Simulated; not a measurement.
# Alpha-Ga2Se3 ferroelectric layer monolayer in a perpendicular field, part 2 of 2

Aim: how the alpha-Ga2Se3 ferroelectric layer monolayer screens a field along its normal, and what the field does to its bands. A positive field points along +c.

Plane-wave DFT, PBE-D3(BJ), built-in PAW (set soft_1); PAW set soft_1.

So far. Step 2 (Relaxation): The lattice constant a goes from 3.840 to 3.791 Å.

## Step 3: Single point, field 0

A sawtooth potential applies the field, turning back in the middle of the vacuum. With the dipole correction the typed value is the field outside the slab. The induced dipole is small, so the SCF threshold is tight.

The cell differs from the one that the last finished run ended in (c 44.170 → 24.342 Å).

File input.yaml:

```yaml
crystal:
  lattice:
    - [3.7914617692, 0.0, 0.0]
    - [-1.8957308846, 3.2835022096, 0.0]
    - [0.0, 0.0, 24.3416473001]
  atoms:
    - { symbol: Se, position: [0.0, 0.0, 0.3697366858] }
    - { symbol: Ga, position: [0.3333333333, 0.6666666667, 0.4171518285] }
    - { symbol: Se, position: [0.3333333333, 0.6666666667, 0.5133697196] }
    - { symbol: Ga, position: [0.6666666667, 0.3333333333, 0.5787506436] }
    - { symbol: Se, position: [0.0, 0.0, 0.6302633142] }
kpoints:
  mp_grid: { grid: [12, 12, 1] }
  band_path:
    path: [[0, 0, 0], [0.5, 0, 0], [0.33333333, 0.33333333, 0], [0, 0, 0]]
    npoints: 16
hamiltonian:
  xc: pbe
  dispersion: d3bj
  pseudopotentials: { kind: paw, paw: { folder: soft_1 } }
scf:
  occupations: { method: fermi_dirac, width: 0.02585 }
  convergence: { dr2_threshold: 1.0e-10 }
efield:
  axis: 3
  dipole_correction: true
  ramp_position: 0.97
  ramp_width: 0.06
  amplitude: 0
output:
  dos: { projected: true, e_range: [-6, 5] }
  write_potential: true
  write_density: true
  volumetric_format: npy
  elf: true
```

Started as:

```sh
$ dft run input.yaml --threads 2 --pin off --max-ram 3072MiB --backend cpu --events-out ev --progress --plain --runs-dir out
```

Numbers of over 12 decimals in the logs are rounded to 6 here.

The log of the run:

```text
[...]
Crystal: 5 atoms, lattice volume = 303.036 Å³
Basis set: ecut = 420 eV, 5913 PW (Γ)
Bands: 45, of which v1, the nominal top of the filled ones, is band 37 counted from 1 (36 counted from 0)
Symmetry: 6 space group operations
[...]
k-points: 19 of 144 (time reversal used)
[...]
SCF iter   1: F=—  HF=-23977.599848 eV  |F-HF|=—  |Δ(HF+E_count)|=         —  Δρ=2.36e-2  dr2=2.12e0  ethr=2.86e-3  p=-0.000 e·Å  D=-1.72e-6 V/Å  ΔV_dip=0.00 eV  dr2_dipole=1.87e-1  V_vac-E_F(+/−)=5.91/5.91 eV  ⟨swp⟩=1.1  Hψ=4731  notcnv=0
efield: sawtooth ramp at fractional position 0.9700 (set: `efield.ramp_position`, or a place that a band, a saddle search or an elastic batch's reference lends), width 0.0600; the density the first Hamiltonian is built on has a dipole p = -0.000 e·Å; the dipole correction subtracts the counter field D = -1.72e-6 V/Å, which shifts the + side's vacuum level by +0.00 eV against the − side's; the planar-averaged density in the ramp window peaks in size at 9.8e-6 e/Å³
[...]
SCF iter   2: F=—  HF=-23977.340943 eV  |F-HF|=—  |Δ(HF+E_count)|=   2.59e-1  Δρ=1.28e-2  dr2=2.17e0  ethr=2.86e-3  p=-0.202 e·Å  D=-1.21e-1 V/Å  ΔV_dip=2.94 eV  dr2_dipole=8.05e-1  V_vac-E_F(+/−)=6.75/3.81 eV  ⟨swp⟩=3.7  Hψ=2294  notcnv=0  defer=53
[...]
SCF iter  15: F=-23977.132544 eV  HF=-23977.132544 eV  |F-HF|=1.02e-10  |Δ(HF+E_count)|=  1.42e-10  Δρ=6.47e-8  dr2=7.19e-11  ethr=1.00e-12  p=-0.079 e·Å  D=-4.73e-2 V/Å  ΔV_dip=1.15 eV  dr2_dipole=5.63e-12  V_vac-E_F(+/−)=5.46/4.30 eV  ⟨swp⟩=3.0  Hψ=1931  notcnv=0
SCF 1 converged in 15 iterations: F = -23977.132544 eV  dr2 = 7.19e-11
[...]
NSCF: frozen V_eff on 49 k-points
efield: sawtooth ramp at fractional position 0.9700 (kept from the solve that this one continues, or follows in the run), width 0.0600; the density the first Hamiltonian is built on has a dipole p = -0.079 e·Å; the dipole correction subtracts the counter field D = -4.73e-2 V/Å, which shifts the + side's vacuum level by +1.15 eV against the − side's; the planar-averaged density in the ramp window peaks in size at 9.9e-6 e/Å³
WARN: The output density's exchange-correlation potential varies sharply where the density is thin. Do not read a vacuum level from v_tot or v_xc, or from such a field of the output density. On a cell that repeats whose density bears no net charge and no dipole along the vacuum's axis use v_es (v_loc + v_h of the components); under efield.dipole_correction with no amplitude use v_es + v_field, which holds any externa [...]
SCF converged after 15 iterations
Free energy (F): -23977.132544 eV
[...]
Internal energy: -23977.132544 eV  (E = F + TS)
E sigma→0 (E₀):  -23977.132544 eV
Fermi energy:    0.062948 eV
Dipole field:    D = -0.047305 V/Å  (p = -0.079221 e·Å, saw-weighted, corrected)
Work function:   Φ+ = 5.4557 eV   Φ− = 4.3042 eV
Levels:          The Fermi level and band energies are counted from a zero that moves with the ramp; work functions are not
[...]
--- Band table (eV; the first three rows and the last of 19) ---
  k-point 0: bands = [... 33 lower, -0.8236, -0.8236, -0.6866, -0.6866, 0.5576, 1.5683, 3.2371, 3.9255, ... 4 higher]
  k-point 1: bands = [... 33 lower, -1.4558, -1.1297, -0.9041, -0.5287, 1.0073, 1.9747, 3.5140, 3.7025, ... 4 higher]
  k-point 2: bands = [... 33 lower, -1.8270, -1.5610, -1.4011, -0.4831, 1.5036, 2.2517, 3.2384, 4.0907, ... 4 higher]
  k-point 18: bands = [... 33 lower, -3.3310, -2.9600, -2.5303, -1.0256, 1.4711, 2.0198, 3.6471, 4.5269, ... 4 higher]
```

Run time: 38 s. Hardware: 2 threads of Arm Neoverse V1, shared host; peak memory 0.74 GiB.

This step gave:

```
gap on the k-mesh                  : 1.041 eV
dipole along the normal            : -0.07922 e·Å
gap along the path                 : 1.039 eV
smallest direct gap along the path : 1.244 eV
step between the vacuum levels     : 1.151 eV
ionisation energy, upper face      : 6.000 eV
electron affinity, upper face      : 4.961 eV
ionisation energy, lower face      : 4.848 eV
gap, the smaller of path and mesh  : 1.039 eV
```

Running mean over a fixed 2.6 Å (it still follows the layers) of the planar mean; the ramp of the sawtooth is left out. Table of electron's electrostatic potential energy less the Fermi level by z:

z (Å), electron's electrostatic potential energy less the Fermi level (eV) and a bar from the least value:
```
        3       4.30 #########################
        4       4.30 #########################
        5       4.30 #########################
        6       4.27 #########################
        7       3.61 ######################
        8       0.82 ###########
        9      -1.85 
       10      -1.83 
       11      -0.10 #######
       12      -0.62 #####
       13      -0.96 ####
       14      -1.66 #
       15      -1.07 ###
       16       0.80 ###########
       17       3.96 ########################
       18       5.36 ##############################
       19       5.45 ##############################
       20       5.46 ##############################
       21       5.46 ##############################
```

The density of states has structure finer than the step of the table below, so its rows give means over 0.25 eV, whole bins alone (the curve runs from -6 to 2.49 eV). Peaks (eV: height): -4.700: 7.62, -4.210: 6.00, -4.070: 6.60, -3.020: 12.2, -1.640: 9.46, -1.120: 6.88, 1.440: 7.01.

Table of density of states by energy, zero at the Fermi level of the run, which the smearing sets inside the gap; means over each step:

energy (eV), density of states (states/eV a cell) and a bar:
```
    -5.75        0.5 ###
    -5.50        0.5 ###
    -5.25        0.4 ###
    -5.00        1.0 ######
    -4.75        4.2 ##########################
    -4.50        3.7 #######################
    -4.25        2.9 ##################
    -4.00        3.4 #####################
    -3.75        2.2 ##############
    -3.50        2.4 ###############
    -3.25        4.2 ##########################
    -3.00        4.8 ##############################
    -2.75        4.1 ##########################
    -2.50        3.3 ####################
    -2.25        2.9 ##################
    -2.00        2.6 ################
    -1.75        4.1 #########################
    -1.50        2.4 ###############
    -1.25        3.0 ###################
    -1.00        3.6 ######################
    -0.75        2.3 ##############
    -0.50        0.4 ##
    -0.25        0.0 
     0.00        0.0 
     0.25        0.0 
     0.50        0.0 
     0.75        0.8 #####
     1.00        1.4 #########
     1.25        2.5 ################
     1.50        4.7 #############################
     1.75        1.9 ############
     2.00        2.6 ################
     2.25        2.1 #############
```

Projected DOS per atom over height of the atomic layer and energy from the Fermi level. Layers: Se Ga Se Ga Se from below.

Ten even steps from '_' (0.00 states/eV) to '@' (2.12 states/eV), each cell a mean:
```
..::......
::--......
--==::----
..::__....
__________
__________
__________
__________
____##__==
____**__##
..__==..@@
..__--..++
--__==..==
**..==::--
%%..--::--
**........
==..--..::
++::::....
==--**----
..________
__________
__________
```
Columns: height of the atomic layer (Å) from 9 to 15.3 (not evenly spaced); rows upwards: energy from the Fermi level (eV) from -5.96 to 2.41.

Electronic bands along the path, in eV, zero at the Fermi level of the run, which the smearing sets inside the gap:

```
  point  band 34  band 35  band 36  band 37  band 38  band 39  band 40  band 41
      Γ    -0.89    -0.89    -0.75    -0.75     0.49     1.51     3.17     3.86
halfway    -2.30    -2.04    -1.62    -0.62     1.29     1.94     2.96     4.21
      M    -2.89    -2.66    -1.62    -0.85     0.63     1.02     2.28     3.99
halfway    -3.12    -2.97    -2.03    -1.13     1.31     1.70     3.12     4.13
      K    -3.39    -3.02    -2.59    -1.09     1.41     1.96     3.58     4.46
halfway    -3.08    -1.85    -1.51    -1.22     1.71     2.41     3.36     3.74
      Γ    -0.89    -0.89    -0.75    -0.75     0.49     1.51     3.17     3.86
```

Valence density in the ca plane at fractional y = 0.667, with atoms of Ga and Se within 0.2 Å of it. It is the smooth field of the valence electrons, not physical close to the nuclei.

Values in e/Å³, 6 rows by 16 columns, each cell a mean:
```
 0  0  0  0  0  0  0  0  0  0  0  0  0  0  0  0
 0  0  0  0  0  0  0  0  0  0  0  0  0  0  0  0
 0  0  0  0  0  0  0  0  1  0  1  1  0  0  0  0
 0  0  0  0  0  0  0  0 13  3  7 12  0  0  0  0
 0  0  0  0  0  0  0  0  7  2  4  6  0  0  0  0
 0  0  0  0  0  0  0  0  0  0  0  0  0  0  0  0
```
Columns run along c (16.0 Å, from fractional 0.06 to 0.72 of the cell), rows up along a (3.8 Å). Atoms in or near the plane, at fractional coordinates: Ga at (0.42, 0.33), Se at (0.51, 0.33).

Electrostatic potential energy in the ca plane at fractional y = 0.667, with atoms of Ga and Se within 0.2 Å of it. With pseudopotentials it is smooth inside the atoms' cores, unlike the true potential.

Ten even steps from '0' (-12 eV) to '9' (5 eV), each cell a mean:
```
99999999999999999986556778899988765555568999
99999999999999999986446788899998754454468999
99999999999999999987556777888888765565678999
99999999999999999987765335777545677777789999
99999999999999999998751331463000367888899999
99999999999999999998624996130372057889999999
99999999999999999998617998120696047899999999
99999999999999999998723995230151057889999999
99999999999999999988752121563000367888899999
99999999999999999987665556787666776777788999
```
Columns run along c (16.0 Å, from fractional 0.06 to 0.72 of the cell; values clipped at the 3rd and 97th percentile), rows up along a (3.8 Å). Atoms in or near the plane, at fractional coordinates: Ga at (0.42, 0.33), Se at (0.51, 0.33).

ELF in the ca plane at fractional y = 0.667, with atoms of Ga and Se within 0.2 Å of it. It is the smooth field of the valence electrons, not physical close to the nuclei.

Ten even steps from '0' (0.00) to '9' (0.81), each cell a mean:
```
00000000000000013678887631012333223578887642
00000000000000024688887631000011223589998742
00000000000000013578887531113454323578887631
00000000000000001245665432357899632356654310
00000000000000000012343223478999952122221100
00000000000000000001222002488646862000000000
00000000000000000000221001488314862000000000
00000000000000000001222102488657962000000000
00000000000000000123443223478999852123322100
00000000000000001356676432246898632456665421
```
Columns run along c (16.0 Å, from fractional 0.06 to 0.72 of the cell), rows up along a (3.8 Å). Atoms in or near the plane, at fractional coordinates: Ga at (0.42, 0.33), Se at (0.51, 0.33).

The gap is 1.04 eV, with the valence edge 6.00 eV and the conduction edge 4.96 eV under the upper vacuum level.

## Step 4: Atoms held, field 0.1 V/Å

Edit input.yaml of step 3 so:

```diff
@@ -26,7 +26,6 @@
   dipole_correction: true
-  ramp_position: 0.97
-  ramp_width: 0.06
-  amplitude: 0
+  ramp_position: 0.9384
+  ramp_width: 0.1232
+  amplitude: 0.1
 output:
-  dos: { projected: true, e_range: [-6, 5] }
   write_potential: true
@@ -34,2 +33 @@
   volumetric_format: npy
-  elf: true
```

The log of the run:

```text
[...]
Crystal: 5 atoms, lattice volume = 303.036 Å³
Basis set: ecut = 420 eV, 5913 PW (Γ)
Bands: 45, of which v1, the nominal top of the filled ones, is band 37 counted from 1 (36 counted from 0)
Symmetry: 6 space group operations
[...]
k-points: 19 of 144 (time reversal used)
[...]
k-point 0: bands = [... 33 lower, -0.8096, -0.8096, -0.6777, -0.6777, 0.5417, 1.5816, 3.2382, 3.6955, ... 4 higher]
  k-point 1: bands = [... 33 lower, -1.4389, -1.1175, -0.8939, -0.5182, 0.9911, 1.9858, 3.4605, 3.6922, ... 4 higher]
  k-point 2: bands = [... 33 lower, -1.8243, -1.5490, -1.3851, -0.4727, 1.4917, 2.2546, 3.2141, 4.0467, ... 4 higher]
  k-point 18: bands = [... 33 lower, -3.3212, -2.9767, -2.5210, -1.0091, 1.4741, 2.0079, 3.6377, 4.5181, ... 4 higher]
[key lines of the parts left out:]
SCF converged after 15 iterations
Free energy (F): -23977.127451 eV
Fermi energy:    0.060319 eV
Dipole field:    D = -0.013520 V/Å  (p = -0.022642 e·Å, saw-weighted, corrected)
```

Run time: 39 s. Hardware: 2 threads; peak memory 0.65 GiB.

The dipole is -0.0226 e·Å, 0.0566 e·Å from its value without field, and the gap 1.012 eV.

## Step 5: Atoms held, field -0.1 V/Å

Edit input.yaml of step 4 so:

```diff
@@ -28,3 +28,3 @@
   ramp_width: 0.1232
-  amplitude: 0.1
+  amplitude: -0.1
 output:
```

The log of the run:

```text
[...]
Crystal: 5 atoms, lattice volume = 303.036 Å³
Basis set: ecut = 420 eV, 5913 PW (Γ)
Bands: 45, of which v1, the nominal top of the filled ones, is band 37 counted from 1 (36 counted from 0)
Symmetry: 6 space group operations
[...]
k-points: 19 of 144 (time reversal used)
[...]
k-point 0: bands = [... 33 lower, -0.8394, -0.8394, -0.6957, -0.6957, 0.5720, 1.5543, 3.2300, 4.0082, ... 4 higher]
  k-point 1: bands = [... 33 lower, -1.4740, -1.1432, -0.9151, -0.5399, 1.0217, 1.9629, 3.5380, 3.7098, ... 4 higher]
  k-point 2: bands = [... 33 lower, -1.8303, -1.5740, -1.4181, -0.4944, 1.5137, 2.2480, 3.2568, 4.0913, ... 4 higher]
  k-point 18: bands = [... 33 lower, -3.3418, -2.9439, -2.5404, -1.0428, 1.4669, 2.0308, 3.6556, 4.5342, ... 4 higher]
[key lines of the parts left out:]
SCF converged after 14 iterations
Free energy (F): -23977.143294 eV
Fermi energy:    0.064192 eV
Dipole field:    D = -0.081075 V/Å  (p = -0.135775 e·Å, saw-weighted, corrected)
```

The job ended after 36 s (2 threads; peak memory 0.64 GiB; 71 s of CPU time).

The dipole is -0.136 e·Å, -0.0566 e·Å from its value without field, and the gap 1.064 eV.

## Step 6: Response, atoms held

This step: plane-wave DFT, PBE-D3(BJ), built-in PAW (set soft_1); response to a field along the normal, atoms held; PAW set soft_1.

The dipoles give the slope, and the difference of two potentials shows where the field is screened.

Numbers from this step:

| Property | Result |
| --- | --- |
| equivalent conductor thickness p/(ε₀AE) | 8.222 Å |
| distance between the outer atoms | 6.342 Å |

Table of dipole of the cell by applied field:

```
applied field (V/Å)  dipole of the cell (e·Å)
            -0.1000                    -0.136
             0.0000                   -0.0792
             0.1000                   -0.0226
```

Local field over the applied field, running mean. From the potentials at -0.1 and 0.1 V/Å; running mean over 2.5 Å. Table of local field over applied field by z:

```
z (Å)  local field over applied field
  4.5                           0.999
  5.0                           0.996
  5.5                           0.987
  6.0                           0.964
  6.5                           0.908
  7.0                           0.797
  7.5                           0.638
  8.0                           0.460
  8.5                           0.286
  9.0                           0.155
  9.5                          0.0997
 10.0                          0.0913
 10.5                          0.0933
 11.0                          0.0995
 11.5                          0.0862
 12.0                          0.0533
 12.5                          0.0454
 13.0                          0.0511
 13.5                          0.0470
 14.0                          0.0543
 14.5                          0.0737
 15.0                           0.102
 15.5                           0.189
 16.0                           0.340
 16.5                           0.518
 17.0                           0.692
 17.5                           0.840
 18.0                           0.932
 18.5                           0.974
 19.0                           0.991
 19.5                           0.997
 20.0                           0.999
```

The induced electron density oscillates, so the rows of the table below give means over windows of 1 Å about each position, cut where the curve ends. Its maxima inside the range that stand out by 2 % of the span (Å: e/Å³ per V/Å): 8.0: 0.00353, 11.1: 0.00103, 12.3: 8.8e-4, 14.2: 0.00105. Its minima: 10.3: -0.00156, 11.8: 1.1e-4, 13.3: -0.00163, 16.4: -0.00358.

Electrons, planar mean, per unit field. Induced electron density against z; means over each step:

z (Å), induced electron density (e/Å³ per V/Å) and a bar from the least value:
```
        5    0.00002 ##############
        6    0.00020 ###############
        7    0.00130 #####################
        8    0.00299 ##############################
        9    0.00095 ###################
       10   -0.00090 #########
       11    0.00056 #################
       12    0.00046 ################
       13   -0.00071 ##########
       14    0.00053 ################
       15   -0.00040 ###########
       16   -0.00246 
       17   -0.00209 ##
       18   -0.00039 ###########
       19   -0.00005 #############
       20   -0.00001 ##############
```

The smaller of the gaps on the path and on the k-mesh, counted as 0 under 0.03 eV. Table of gap by applied field:

```
applied field (V/Å)  gap (eV)
            -0.1000      1.06
             0.0000      1.04
             0.1000      1.01
```

By hand: between -0.1 and 0.1 V/Å the dipole changes by 0.1131 e·Å, a slope of 0.5657 e·Å²/V. A perfect conductor of thickness t has p = ε₀AEt, so t = 180.95 × 0.5657 / 12.449 = 8.22 Å (e/ε₀ = 180.95 V·Å, A in Å²).

The induced dipole is that of a conductor 8.22 Å thick.

## Step 7: Results

```yaml
gap_without_field: 1.04 eV
ionisation_energy_upper_face: 6.00 eV
electron_affinity_upper_face: 4.96 eV
step_between_the_vacuum_levels: 1.15 eV
equivalent_conductor_thickness_atoms_held: 8.22 Å
```

**Reading.** The induced dipole equals that of a perfect conductor 8.22 Å thick, while the outer atoms lie 6.34 Å apart; an out-of-plane ε follows only once a thickness t is chosen, by 1 − 1/ε = 8.22 Å / t. The two faces differ: the vacuum level above lies 1.15 eV higher than the one below. The gap goes from 1.04 eV to 1.06 eV at -0.1 V/Å. Semilocal functionals give gaps that are too small, and excitons are not included. Spin-orbit coupling is left out.

[Logs are printed without paths, hosts, clocks, repeated set-up lines and the standing remarks that a program may print on its own settings, such as how far it seeks lower states.]

[Hosts, paths, dates, database ids (printed as entryN), source tags and the programs' standing remarks are cut or masked in the printed files.]

[Maps of the electrostatic potential energy from the program leave out the sawtooth potential of an applied field or a dipole correction, so their vacuum need not be flat; planar profiles and work functions include it.]

[The density of states shown here was stored with 400 of the rows of the run's finer table, so its peaks can read low, often by over a quarter, or be missed, and its means over a window can be off by a tenth or more.]
